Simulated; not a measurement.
## Starting-point dependence of the GW gap of BaNaCeNbO6 (F-43m)

How much of the starting functional survives in the G0W0 gap of BaNaCeNbO6 (F-43m)?

Calculated with an electronic-structure code; G0W0 on several functionals, plane waves, PAW.

In doubt: one-shot GW on d or f shells is unsure, so the values of those runs are not to be relied on.

**1. Set-up**

The structure is cubic, space group F-43m (No. 216). The conventional cell has a = 8.525 Å, b = 8.525 Å, c = 8.525 Å, α = 90.00°, β = 90.00°, γ = 90.00°. Nearest to Na lie 12 O at 3.02 Å. Nearest to Ba lie 12 O at 3.02 Å. Ce has 6 O at 2.24 Å nearest. Nearest to Nb lie 6 O at 2.02 Å. O has 1 Nb at 2.02 Å and 1 Ce at 2.24 Å and 2 Na at 3.02 Å and 2 Ba at 3.02 Å nearest. Farther neighbours and most contacts between anions are not listed.

The cell and positions are those that the Materials Project relaxed with its own functionals (PBE, PBE+U or r2SCAN), kept fixed. Spin-orbit coupling is left out unless a step names it.

**2. G0W0 on PBE**

G0W0 replaces the xc potential by the self-energy, built once from these orbitals. Only a window of levels is corrected, while the sums run over the empty bands that the input names. This step takes PAW set soft_1 files.

This step: G0W0 on PBE, plane waves, PAW; PAW set soft_1.

input.yaml

```yaml
crystal:
  lattice:
    - [0.0, 4.26253043, 4.26253043]
    - [4.26253043, 0.0, 4.26253043]
    - [4.26253043, 4.26253043, 0.0]
  atoms:
    - { symbol: Na, position: [0.25, 0.25, 0.25] }
    - { symbol: Ba, position: [0.75, 0.75, 0.75] }
    - { symbol: Ce, position: [0.0, 0.0, 0.0] }
    - { symbol: Nb, position: [0.5, 0.5, 0.5] }
    - { symbol: O, position: [0.73710248, 0.26289752, 0.26289752] }
    - { symbol: O, position: [0.26289752, 0.73710248, 0.73710248] }
    - { symbol: O, position: [0.73710248, 0.73710248, 0.26289752] }
    - { symbol: O, position: [0.26289752, 0.26289752, 0.73710248] }
    - { symbol: O, position: [0.26289752, 0.73710248, 0.26289752] }
    - { symbol: O, position: [0.73710248, 0.26289752, 0.73710248] }
kpoints:
  mp_grid: { grid: [4, 4, 4] }
hamiltonian:
  xc: pbe
  pseudopotentials: { kind: paw, paw: { folder: soft_1 } }
scf:
  occupations: { method: fixed }
gw:
  n_empty_bands: 849
  ecut_chi: 180.0
  qp_bands: [v3, c3]
  qp_kpoints: band_edges
  screening: { model: contour_deformation }
```

On the command line:

```sh
> dft run input.yaml --threads 2 --pin off --max-ram 92160MiB --backend cuda --events-out ev --progress --plain --runs-dir out --devices 1 --max-vram 13GiB
```

Numbers of over 12 decimals in the logs are rounded to 6 here.

The log of the run:

```text
GPUs: using 1 of 1 available (devices: 1).
Engine: dft, x86_64-unknown-linux-gnu
Pseudopotentials: kind: paw
Pseudopotential: Na, paw, valence charge 9, recommended cutoff 420 eV (normal), soft_1/Na.paw
Pseudopotential: Ba, paw, valence charge 10, recommended cutoff 420 eV (normal), soft_1/Ba.paw
Pseudopotential: Ce, paw, valence charge 12, recommended cutoff 420 eV (normal), soft_1/Ce.paw
Pseudopotential: Nb, paw, valence charge 13, recommended cutoff 420 eV (normal), soft_1/Nb.paw
Pseudopotential: O, paw, valence charge 6, recommended cutoff 420 eV (normal), soft_1/O.paw
Functional definition: PBE
  parameter kappa = 0.804
  parameter beta = 0.066725
  exchange = pbe_x(kappa = kappa, mu = beta*pi^2/3)
  correlation = pbe_c(beta = beta)
device memory: the entry about to start is reckoned to put 2.5 GiB on a device that reports 24.9 GiB free (of which the cap on the GPU budget leaves the run 13.0 GiB)
GPU FFT provider: cuFFT
GPU libraries: cuBLAS 13.8.2, cuFFT 12.4.0, cuSOLVER 12.3.4
Crystal: 10 atoms, lattice volume = 154.893 Å³
Basis set: ecut = 420 eV, 2975 PW (Γ)
Bands: 50, of which v1, the nominal top of the filled ones, is band 40 counted from 1 (39 counted from 0)
Symmetry: 24 space group operations
Space group: F-43m (ITA 216), of the structure as read, at distance tolerance 5.4e-5 Å
k-points: 8 of 64 (time reversal used)
Non-local potential: Na, projectors of the file, l = 0: 3, l = 1: 2, l = 2: 1
Non-local potential: Ba, projectors of the file, l = 0: 3, l = 1: 2, l = 2: 2, l = 3: 2
Non-local potential: Ce, projectors of the file, l = 0: 3, l = 1: 2, l = 2: 2, l = 3: 3
Non-local potential: Nb, projectors of the file, l = 0: 3, l = 1: 2, l = 2: 2, l = 3: 1
Non-local potential: O, projectors of the file, l = 0: 2, l = 1: 2, l = 2: 1
PAW form: soft (Blöchl's): semilocal exchange-correlation on the pseudo side does not see the compensation charge
PAW one-centre angular grid: Na, 110 points (default); XC on 64 Gauss nodes
PAW one-centre angular grid: Ba, 194 points (default); XC on 64 Gauss nodes
PAW one-centre angular grid: Ce, 590 points (default); XC on 64 Gauss nodes
PAW one-centre angular grid: Nb, 590 points (default); XC on 64 Gauss nodes
PAW one-centre angular grid: O, 110 points (default); XC on 64 Gauss nodes
Initial density: superposition of atomic densities (chi_scale 0.1, normalization cell, long waves kept (reshape's long-wave potential 0.01 eV rms))
Initial wavefunctions: pseudopotential atomic-orbital guess
GPU buffer pool allocated for 91125 grid points (all kernels)
GPU transforms: local potential and band sums: pruned to the plane-wave sphere, on 45×45×45
Functional: x = pbe(κ = 0.804, μ = 0.219515), c = pbe(β = 0.066725)
SCF iter   1: F=—  HF=-21987.201860 eV  |F-HF|=—  |Δ(HF+E_count)|=         —  Δρ=1.28e-1  dr2=5.78e1  ethr=3.10e-3  ⟨swp⟩=4.0  Hψ=1419  notcnv=0  defer=29
preconditioner: auto → Resta (q_TF=auto, 2.444 Å⁻¹)  ε∞=7.2  [insulator: Δε(μ)=0.219 eV  Ē_g=9.257 eV  n_scr=26 (ndim 8)  ℏωp=23.1 eV  f_vac=0.000  ε∞_Penn≈7.2]
SCF iter   2: F=—  HF=-21988.670077 eV  |F-HF|=—  |Δ(HF+E_count)|=    1.47e0  Δρ=1.06e-1  dr2=1.92e1  ethr=3.10e-3  ⟨swp⟩=4.0  Hψ=1098  notcnv=0  defer=54
SCF iter   3: F=—  HF=-21983.693064 eV  |F-HF|=—  |Δ(HF+E_count)|=    4.98e0  Δρ=5.95e-2  dr2=5.70e0  ethr=3.10e-3  ⟨swp⟩=3.5  Hψ=1088  notcnv=0  defer=56
SCF iter   4: F=—  HF=-21982.951055 eV  |F-HF|=—  |Δ(HF+E_count)|=   7.42e-1  Δρ=7.23e-2  dr2=1.36e1  ethr=3.10e-3  ⟨swp⟩=3.6  Hψ=1263  notcnv=0  defer=47
SCF iter   5: F=—  HF=-21982.114668 eV  |F-HF|=—  |Δ(HF+E_count)|=   8.36e-1  Δρ=7.33e-3  dr2=2.03e-1  ethr=3.10e-3  ⟨swp⟩=3.0  Hψ=610  notcnv=0  defer=39
SCF iter   6: F=—  HF=-21982.259326 eV  |F-HF|=—  |Δ(HF+E_count)|=   1.45e-1  Δρ=2.73e-2  dr2=1.77e0  ethr=2.53e-4  ⟨swp⟩=2.8  Hψ=817  notcnv=0  defer=48
SCF iter   7: F=—  HF=-21982.106723 eV  |F-HF|=—  |Δ(HF+E_count)|=   1.53e-1  Δρ=5.02e-3  dr2=6.39e-2  ethr=2.53e-4  ⟨swp⟩=3.1  Hψ=765  notcnv=0  defer=52
SCF iter   8: F=—  HF=-21982.099941 eV  |F-HF|=—  |Δ(HF+E_count)|=   6.78e-3  Δρ=2.41e-3  dr2=1.35e-2  ethr=7.99e-5  ⟨swp⟩=2.4  Hψ=436  notcnv=0  defer=50
SCF iter   9: F=—  HF=-21982.098071 eV  |F-HF|=—  |Δ(HF+E_count)|=   1.87e-3  Δρ=5.35e-4  dr2=6.26e-4  ethr=1.69e-5  ⟨swp⟩=3.1  Hψ=490  notcnv=0  defer=55
SCF iter  10: F=—  HF=-21982.097984 eV  |F-HF|=—  |Δ(HF+E_count)|=   8.71e-5  Δρ=1.87e-4  dr2=8.45e-5  ethr=7.82e-7  ⟨swp⟩=2.0  Hψ=660  notcnv=0  defer=58
SCF iter  11: F=—  HF=-21982.097974 eV  |F-HF|=—  |Δ(HF+E_count)|=   1.07e-5  Δρ=6.33e-5  dr2=9.26e-6  ethr=1.06e-7  ⟨swp⟩=1.6  Hψ=403  notcnv=0  defer=33
SCF iter  12: F=—  HF=-21982.097973 eV  |F-HF|=—  |Δ(HF+E_count)|=   8.07e-7  Δρ=2.29e-5  dr2=1.03e-6  ethr=1.16e-8  ⟨swp⟩=1.1  Hψ=378  notcnv=0  defer=45
SCF iter  13: F=-21982.097973 eV  HF=-21982.097973 eV  |F-HF|=2.94e-9  |Δ(HF+E_count)|=   7.46e-8  Δρ=2.29e-6  dr2=8.88e-9  ethr=1.25e-10  ⟨swp⟩=8.6  Hψ=1745  notcnv=0
SCF 1 converged in 13 iterations: F = -21982.097973 eV  dr2 = 8.88e-9
  greatest PAW one-centre occupation: 0.999 electrons in one spin orbital (limit 2), on the Na atom at site 0 (counted from 0), in its partial waves of l = 0
[...]
Internal energy: -21982.097973 eV  (E = F + TS)
E sigma→0 (E₀):  -21982.097973 eV
Fermi energy:    7.559650 eV
--- Per-component energies (eV) ---
  E_band       = -451.816902
  E_kinetic    = 1892.500454
  E_local      = -5275.105290  (includes V_loc(G=0)·N_el)
  E_nonlocal   = 870.445611
  E_hartree    = 1877.926456
  E_xc         = -981.248240
  E_vxc        = -1101.348172  (∫ρ·V_xc dr)
  E_paw        = -15116.125599  (= ΣΔE_a)
  E_vpaw       = -594.168799  (= ΣTr[D̂ρ^β])
  E_aug_tail   = 0.004539  (compensation charges beyond the density's cutoff)
  E_ewald      = -5250.495903
  E_smearing   = -0.000000  (= −TS)
  E_closure    = 0.000000  (closes the sum)
  Σ components = -21982.097973   (vs F -21982.097973, Δ=0.00e0)
--- Band table (eV; the first three rows and the last of 8) ---
  k-point 0: bands = [... 36 lower, 6.9150, 7.5597, 7.5597, 7.5597, 9.5841, 9.8838, 9.8838, 9.8838, ... 6 higher]
  k-point 1: bands = [... 36 lower, 6.6143, 7.3614, 7.3614, 7.3932, 9.5902, 9.7372, 9.7372, 9.9142, ... 6 higher]
  k-point 2: bands = [... 36 lower, 6.8288, 7.0726, 7.0726, 7.1354, 9.5950, 9.6738, 9.6738, 9.9425, ... 6 higher]
  k-point 7: bands = [... 36 lower, 6.8149, 6.9887, 7.2570, 7.3594, 9.5991, 9.8191, 9.8250, 9.8524, ... 6 higher]
--- G₀W₀: contour deformation, 7 samples at zero and on the imaginary axis and 1 off it, 64 q-points, 849 empty bands' worth ---
  eigenvalues of the whole cell's RPA ε∞ on this k-mesh (on a slab, of 1 + 4πα/V) = 5.4096, 5.4096, 5.4096; static W/v taken at q = 0 is 0.184855
  gw.qp_kpoints: band_edges: 8 of 8 stored k-points solved, in 1 pass; an edge of the gap read off the rows below is read off those points alone
  `?` marks the rows in doubt; gw_qp.tsv's column doubts and the gw_qp event give each row's grounds
    ik  band        ε_KS         Σx   Σc(E_QP)       V_xc       Z   E_QP_lin       E_QP  E_QP is
     0    38      7.5597   -25.4374     4.4783   -20.4971  0.6968     7.0920     7.0976  root
     0    39      7.5597   -25.4374     4.4783   -20.4971  0.6968     7.0920     7.0976  root
     0    40      7.5597   -25.4374     4.4783   -20.4971  0.6968     7.0920     7.0976  root
     0    41      9.5841   -22.4795   -13.0480   -37.3611  0.5596    11.7278    11.4177  root ?
     0    42      9.8838   -23.5407   -12.3568   -37.6684  0.5581    11.9621    11.6548  root ?
     0    43      9.8838   -23.5407   -12.3568   -37.6684  0.5581    11.9621    11.6548  root ?
     1    38      7.3614   -25.1533     4.4175   -20.2645  0.6958     6.8840     6.8902  root
     1    39      7.3614   -25.1533     4.4175   -20.2645  0.6958     6.8840     6.8902  root
     1    40      7.3932   -25.2951     4.3747   -20.4805  0.6934     6.9481     6.9533  root
     1    41      9.5902   -22.5456   -13.0798   -37.4587  0.5588    11.7356    11.4236  root ?
     1    42      9.7372   -22.3492   -11.6302   -35.7621  0.5793    11.7772    11.5198  root ?
     1    43      9.7372   -22.3492   -11.6302   -35.7621  0.5793    11.7772    11.5198  root ?
     2    38      7.0726   -24.9238     4.2861   -20.1917  0.6904     6.6207     6.6266  root
     2    39      7.0726   -24.9238     4.2861   -20.1917  0.6904     6.6207     6.6266  root
     2    40      7.1354   -25.1238     4.2756   -20.4372  0.6865     6.7196     6.7245  root
     2    41      9.5950   -22.5946   -13.1062   -37.5339  0.5582    11.7418    11.4282  root ?
     2    42      9.6738   -22.4882   -11.6449   -35.9499  0.5814    11.7512    11.4906  root ?
     2    43      9.6738   -22.4882   -11.6449   -35.9499  0.5814    11.7512    11.4906  root ?
     3    38      7.2786   -25.5472     4.2162   -20.8992  0.6992     6.8420     6.8469  root
     3    39      7.2786   -25.5472     4.2162   -20.8992  0.6992     6.8420     6.8469  root
     3    40      7.5482   -25.4077     4.4798   -20.4634  0.6967     7.0780     7.0837  root
     3    41      9.5915   -22.5558   -13.0856   -37.4745  0.5587    11.7370    11.4247  root ?
     3    42      9.7974   -22.9230   -11.9646   -36.6722  0.5697    11.8611    11.5820  root ?
     3    43      9.7974   -22.9230   -11.9646   -36.6722  0.5697    11.8611    11.5820  root ?
     4    38      6.8957   -24.8865     4.3190   -20.0973  0.6913     6.4186     6.4255  root
     4    39      6.9287   -25.0385     4.2993   -20.2356  0.7003     6.4177     6.4252  root
     4    40      7.3863   -25.2383     4.4069   -20.3693  0.6953     6.9184     6.9242  root
     4    41      9.5971   -22.6125   -13.1124   -37.5577  0.5580    11.7440    11.4299  root ?
     4    42      9.7505   -22.6215   -11.8134   -36.2266  0.5751    11.8106    11.5421  root ?
     4    43      9.7919   -23.1393   -12.0801   -37.0169  0.5675    11.8764    11.5894  root ?
     5    38      6.9969   -24.8073     4.2047   -20.1741  0.6895     6.5630     6.5684  root
     5    39      7.2019   -25.0317     4.2958   -20.3057  0.6896     6.7663     6.7716  root
     5    40      7.3301   -25.6710     4.2199   -21.0019  0.7039     6.8758     6.8809  root
     5    41      9.5963   -22.6053   -13.1043   -37.5424  0.5581    11.7427    11.4291  root ?
     5    42      9.7159   -22.6353   -11.7752   -36.2196  0.5775    11.7929    11.5250  root ?
     5    43      9.7713   -22.7884   -11.7717   -36.3413  0.5732    11.8205    11.5523  root ?
     6    38      7.1081   -26.5634     3.7341   -22.5259  0.7049     6.8027     6.8048  root
     6    39      7.1438   -26.4995     3.8237   -22.3280  0.7090     6.7932     6.7960  root
     6    40      7.5373   -25.3783     4.4818   -20.4288  0.6965     7.0639     7.0697  root
     6    41      9.5961   -22.5979   -13.1103   -37.5411  0.5581    11.7428    11.4290  root ?
     6    42      9.8513   -23.4954   -12.4364   -37.7233  0.5592    11.9518    11.6428  root ?
     6    43      9.8513   -23.4954   -12.4364   -37.7233  0.5592    11.9518    11.6428  root ?
     7    38      6.9887   -25.8756     3.9314   -21.6043  0.6950     6.6457     6.6488  root
     7    39      7.2570   -25.8918     4.1143   -21.3532  0.7053     6.8281     6.8326  root
     7    40      7.3594   -25.5982     4.2263   -20.9272  0.7021     6.9097     6.9147  root
     7    41      9.5991   -22.6320   -13.1231   -37.5878  0.5577    11.7466    11.4318  root ?
     7    42      9.8191   -23.1083   -12.0783   -36.9691  0.5665    11.8881    11.6017  root ?
     7    43      9.8250   -23.0701   -11.9887   -36.8330  0.5671    11.8816    11.5992  root ?
[key lines of the parts left out:]
SCF converged after 13 iterations
Free energy (F): -21982.097973 eV
```

Elapsed: 51 s, on 1 × NVIDIA H100 80GB HBM3 (shared by 6 runs) with 2 threads of AMD EPYC 7R13 (Zen 3), shared host; peak memory 2.6 GiB; 77 s of CPU time.

Numbers from this step:

- bands summed: 889
- RPA ε∞ on this mesh (eigenvalues): 5.410, 5.410, 5.410
- plane waves in the screening matrix: 869
- q-points in the mesh: 64
- G0W0 gap on the mesh: 4.320 eV
- k of the valence top: 0, 0, 0
- k of the conduction bottom: 0, 0, 0
- starting gap on the mesh: 2.024 eV
- Z at the valence top: 0.6968
- Z at the conduction bottom: 0.5596
- least direct G0W0 gap on the computed points: 4.320 eV

The gap on the mesh goes from 2.02 eV to 4.32 eV, a correction of +2.30 eV. The program marks an edge row as in doubt. Between the two edge states, bare exchange in place of the xc potential would open the gap by 19.82 eV, and correlation takes back 17.53 eV.

(Part 1 of 2 ends here.)

[Paths, hosts, dates, memory and timing lines, banners, echoed tables and standing remarks are left out of the program output.]

[Logs are printed without paths, hosts, clocks, repeated set-up lines and the standing remarks that a program may print on its own settings, such as how far it seeks lower states.]

[Runs of the session that timed out or met a known fault of the program may be left out.]

[Cells called generated may have been cut or substituted from an entry of the Crystallography Open Database or the Materials Project.]

[Hosts, paths, dates, database ids (printed as entryN), source tags and the programs' standing remarks are cut or masked in the printed files.]
